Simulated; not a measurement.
# Simulated STM of Pd(210), part 3 of 3

Wanted: filled- and empty-state images of Pd(210).

Plane-wave DFT, PBEsol, built-in PAW (the session's first sound run).

So far, work function, upper face (eV): step 2 (relaxing the slab) 4.88; step 3 (band densities for the images) 4.91.

## Step 4: Varying the input

Level of this step: plane-wave DFT, PBEsol, built-in PAW; Tersoff-Hamann images.

A run with a changed input: it repeats the earlier run that gave the images with kpoints.mp_grid.grid from [18, 14, 1] to [4, 4, 1]; its output block differs too.

Input file input.yaml:

```yaml
crystal:
  lattice:
    - [3.89, 0.0, 0.0]
    - [-1.945, 4.34915222, 0.0]
    - [0.0, 0.0, 25.6983044325]
  atoms:
    - { symbol: Pd, position: [0.1, 0.2, 0.3307611217] }
    - { symbol: Pd, position: [0.8, 0.6, 0.3646088974] }
    - { symbol: Pd, position: [0.5, 0.0, 0.398456673] }
    - { symbol: Pd, position: [0.2003741502, 0.4010747673, 0.431096243] }
    - { symbol: Pd, position: [0.9021729812, 0.8046924709, 0.4652065256] }
    - { symbol: Pd, position: [0.6035326965, 0.207725975, 0.4989586902] }
    - { symbol: Pd, position: [0.3021074608, 0.6051011944, 0.5319973661] }
    - { symbol: Pd, position: [0.0037501171, 0.008335657, 0.5645079136] }
    - { symbol: Pd, position: [0.7091199866, 0.4195495912, 0.6013122682] }
    - { symbol: Pd, position: [0.4050426007, 0.8112639979, 0.6330102753] }
    - { symbol: Pd, position: [0.1010237587, 0.2032664603, 0.6613780571] }
kpoints:
  mp_grid: { grid: [4, 4, 1] }
hamiltonian:
  xc: pbesol
scf:
  occupations: { method: fermi_dirac, width: 0.05 }
  convergence: { dr2_threshold: 1.0e-09 }
  n_extra_bands: 23
efield:
  axis: 3
  dipole_correction: true
  ramp_position: 0.97
  ramp_width: 0.06
output:
  band_densities: [{ e_range: [-0.7, 0] }, { e_range: [0, 0.7] }]
  write_potential: true
  write_density: true
  volumetric_format: npy
```

Run with:

```
dft run input.yaml --threads 4 --pin off --max-ram 6144MiB --backend cpu --events-out ev --progress --plain --runs-dir out
```

Numbers of over 12 decimals in the logs are rounded to 6 here.

The program printed:

```text
[...]
Crystal: 11 atoms, lattice volume = 434.769 Å³
Basis set: ecut = 420 eV, 8485 PW (Γ)
Bands: 122, of which v1, the nominal top of the filled ones, is band 99 counted from 1 (98 counted from 0)
Symmetry: 1 space group operations
[...]
k-points: 10 of 16 (time reversal used)
[...]
SCF iter   1: F=—  HF=-75968.972171 eV  |F-HF|=—  |Δ(HF+E_count)|=         —  Δρ=1.29e-2  dr2=3.68e0  ethr=1.77e-3  p=-0.008 e·Å  D=-3.50e-3 V/Å  ΔV_dip=0.09 eV  dr2_dipole=7.10e-2  V_vac-E_F(+/−)=4.60/4.51 eV  ⟨swp⟩=8.4  Hψ=5619  notcnv=0  defer=43
[...]
SCF iter  15: F=-75968.837829 eV  HF=-75968.837829 eV  |F-HF|=5.82e-11  |Δ(HF+E_count)|=  7.71e-10  Δρ=1.17e-7  dr2=8.95e-11  ethr=1.00e-12  p=-0.006 e·Å  D=-2.54e-3 V/Å  ΔV_dip=0.07 eV  dr2_dipole=9.14e-14  V_vac-E_F(+/−)=4.93/4.86 eV  ⟨swp⟩=15.7  Hψ=4997  notcnv=0
SCF 1 converged in 15 iterations: F = -75968.837829 eV  dr2 = 8.95e-11
[...]
SCF converged after 15 iterations
Free energy (F): -75968.837829 eV
[...]
Internal energy: -75968.637700 eV  (E = F + TS)
E sigma→0 (E₀):  -75968.737764 eV
Entropy (-TS):   -0.200129 eV (-18.194 meV/atom)
Fermi energy:    4.257735 eV
Dipole field:    D = -0.002540 V/Å  (p = -0.006102 e·Å, saw-weighted, corrected)
Work function:   Φ+ = 4.9286 eV   Φ− = 4.8634 eV
[...]
--- Band table (eV; the first three rows and the last of 10) ---
  k-point 0: bands = [... 95 lower, 4.1413, 4.1638, 4.1672, 4.2582, 4.3804, 4.5311, 4.5768, 4.8614, ... 19 higher]
  k-point 1: bands = [... 95 lower, 3.9937, 4.0166, 4.0915, 4.1836, 4.4108, 4.5032, 4.5854, 5.1846, ... 19 higher]
  k-point 2: bands = [... 95 lower, 4.1244, 4.1825, 4.1924, 4.3011, 4.4295, 4.4860, 4.4886, 4.5976, ... 19 higher]
  k-point 9: bands = [... 95 lower, 4.0958, 4.1201, 4.1803, 4.1920, 4.2591, 4.4917, 4.9897, 5.1172, ... 19 higher]
--- Band densities, each state counted as filled ---
  window                                       electrons  max residual (eV)  cut levels
  e_range: [-0.7, 0]                           19.375000             3.7e-6           0
  e_range: [0, 0.7]                             5.875000             8.6e-5           0
```

Wall time 20 s (4 threads of Arm Neoverse V2, shared host); peak memory 1.4 GiB.

| quantity | this run | earlier run | difference |
| --- | --- | --- | --- |
| work function, upper face (eV) | 4.929 | 4.906 | 0.023 |
| work function, lower face (eV) | 4.863 | 4.833 | 0.030 |
| dipole along the normal (e·Å) | -0.006102 | -0.006748 | 6.5e-4 |
| decay constant at -0.7 V (Å⁻¹) | 1.256 | 1.259 | -0.0030 |
| corrugation at -0.7 V, setpoint from 3 Å (Å) | 0.5367 | 0.5668 | -0.030 |
| decay constant at +0.7 V (Å⁻¹) | 1.112 | 1.103 | 0.0091 |
| corrugation at +0.7 V, setpoint from 3 Å (Å) | 0.4956 | 0.4683 | 0.027 |

What moves beyond 0.01 in its unit (for the dipole 0.5 % and 5e-5 e·Å, for corrugations under 0.1 Å a tenth of their size): dipole along the normal (+0.000646 e·Å), corrugation at -0.7 V, setpoint from 3 Å (-0.0302 Å), work function, lower face (+0.03 eV), corrugation at +0.7 V, setpoint from 3 Å (+0.0273 Å) and work function, upper face (+0.0231 eV).

The change shows in the results, which are not taken further.

## Step 5: The same run with other settings

An input spoilt on purpose, to show how the run answers: it repeats the earlier run that gave the images with efield.ramp_position from 0.97 to 0.474, and scf.max_iter set to 100; its output block differs too.

input.yaml: that of step 4 with these lines changed.

```diff
@@ -18,3 +18,3 @@
 kpoints:
-  mp_grid: { grid: [4, 4, 1] }
+  mp_grid: { grid: [18, 14, 1] }
 hamiltonian:
@@ -25,2 +25,3 @@
   n_extra_bands: 23
+  max_iter: 100
 efield:
@@ -28,3 +29,3 @@
   dipole_correction: true
-  ramp_position: 0.97
+  ramp_position: 0.474
   ramp_width: 0.06
```

The program printed:

```text
scf.n_extra_bands = 23 over 99 filled bands (N_el = 198.0): the run solves 122 bands
Engine: dft, aarch64-unknown-linux-gnu
Pseudopotentials: kind: paw
Pseudopotential: Pd, paw, valence charge 18, recommended cutoff 420 eV (normal), Pd.paw
Functional definition: PBEsol
  exchange = pbesol_x
  correlation = pbesol_c
Crystal: 11 atoms, lattice volume = 434.769 Å³
Basis set: ecut = 420 eV, 8485 PW (Γ)
Bands: 122, of which v1, the nominal top of the filled ones, is band 99 counted from 1 (98 counted from 0)
Symmetry: 1 space group operations
Space group: P1 (ITA 1), of the structure as read, at distance tolerance 7.6e-5 Å
k-points: 128 of 252 (time reversal used)
Non-local potential: Pd, projectors of the file, l = 0: 2, l = 1: 2, l = 2: 2, l = 3: 1
PAW form: soft (Blöchl's): semilocal exchange-correlation on the pseudo side does not see the compensation charge
PAW frozen core: Pd, regenerated for the run's functional, and the local potential with it (the file was generated under x = pbe(κ = 0.804, μ = 0.219515), c = pbe(β = 0.066725))
PAW one-centre angular grid: Pd, 590 points (default); XC on 64 Gauss nodes
Initial density: superposition of atomic densities (neutral atoms: chi_scale 0, normalization atom), corrected by the library's trained network
Initial wavefunctions: pseudopotential atomic-orbital guess
Functional: x = pbesol(κ = 0.804, μ = 0.123457), c = pbesol(β = 0.046)
Error: efield: ion 4 (Pd) at fractional coordinate 0.4652 along the field axis lies inside the sawtooth ramp with 2 of the planes that the density is read on at each end, [0.4629, 0.5451] — the ramp must sit in vacuum (an ion there feels the fictitious reversed slope); set or move the ramp (efield.ramp_position / ramp_width) or move the geometry
```

Run time: 0.63 s. Hardware: 4 threads; peak memory 2.3 GiB.

The input was rejected at the start.

The program's message: “Error: efield: ion 4 (Pd) at fractional coordinate 0.4652 along the field axis lies inside the sawtooth ramp with 2 of the planes that the density is read on at each end, [0.4629, 0.5451] — the ramp m …”

The fault put into the input: the ramp among the atoms.

## Step 6: Summary of results

* work function: 4.91 eV
* filled states, sample bias -0.2 V, setpoint the mean density at 3 Å: corrugation 0.76 Å, highest over Pd
* filled states, sample bias -0.2 V, setpoint the mean density at 4.5 Å: corrugation 0.35 Å, highest over Pd
* filled states, sample bias -0.7 V, setpoint the mean density at 3 Å: corrugation 0.57 Å, highest over Pd
* filled states, sample bias -0.7 V, setpoint the mean density at 4.5 Å: corrugation 0.25 Å, highest over Pd
* filled states, sample bias -1.5 V, setpoint the mean density at 3 Å: corrugation 0.50 Å, highest over Pd
* filled states, sample bias -1.5 V, setpoint the mean density at 4.5 Å: corrugation 0.21 Å, highest over Pd
* empty states, sample bias +0.2 V, setpoint the mean density at 3 Å: corrugation 0.70 Å, highest over Pd
* empty states, sample bias +0.2 V, setpoint the mean density at 4.5 Å: corrugation 0.34 Å, highest over Pd
* empty states, sample bias +0.7 V, setpoint the mean density at 3 Å: corrugation 0.47 Å, highest over Pd
* empty states, sample bias +0.7 V, setpoint the mean density at 4.5 Å: corrugation 0.18 Å, highest over Pd
* empty states, sample bias +1.5 V, setpoint the mean density at 3 Å: corrugation 0.43 Å, highest over Pd
* empty states, sample bias +1.5 V, setpoint the mean density at 4.5 Å: corrugation 0.17 Å, highest over Pd

In words: The bright spots lie over Pd in the filled states and over Pd in the empty states, with corrugations from 0.17 to 0.76 Å. Between 3 and 5 Å the density falls as exp(−2κz) with κ from 1.07 to 1.28 Å⁻¹, so the current drops by a factor of 8.5 to 13 per ångström. On this stepped face the corrugation is mostly the profile of the step. The Tersoff-Hamann model takes an s-wave tip and leaves out forces between tip and sample. The in-plane cell was held at the value typed in, not relaxed. Spin-orbit coupling is left out, which matters for the bands of elements this heavy.

[Logs are printed without paths, hosts, clocks, repeated set-up lines and the standing remarks that a program may print on its own settings, such as how far it seeks lower states.]

[Hosts, paths, dates, database ids (printed as entryN), source tags and the programs' standing remarks are cut or masked in the printed files.]
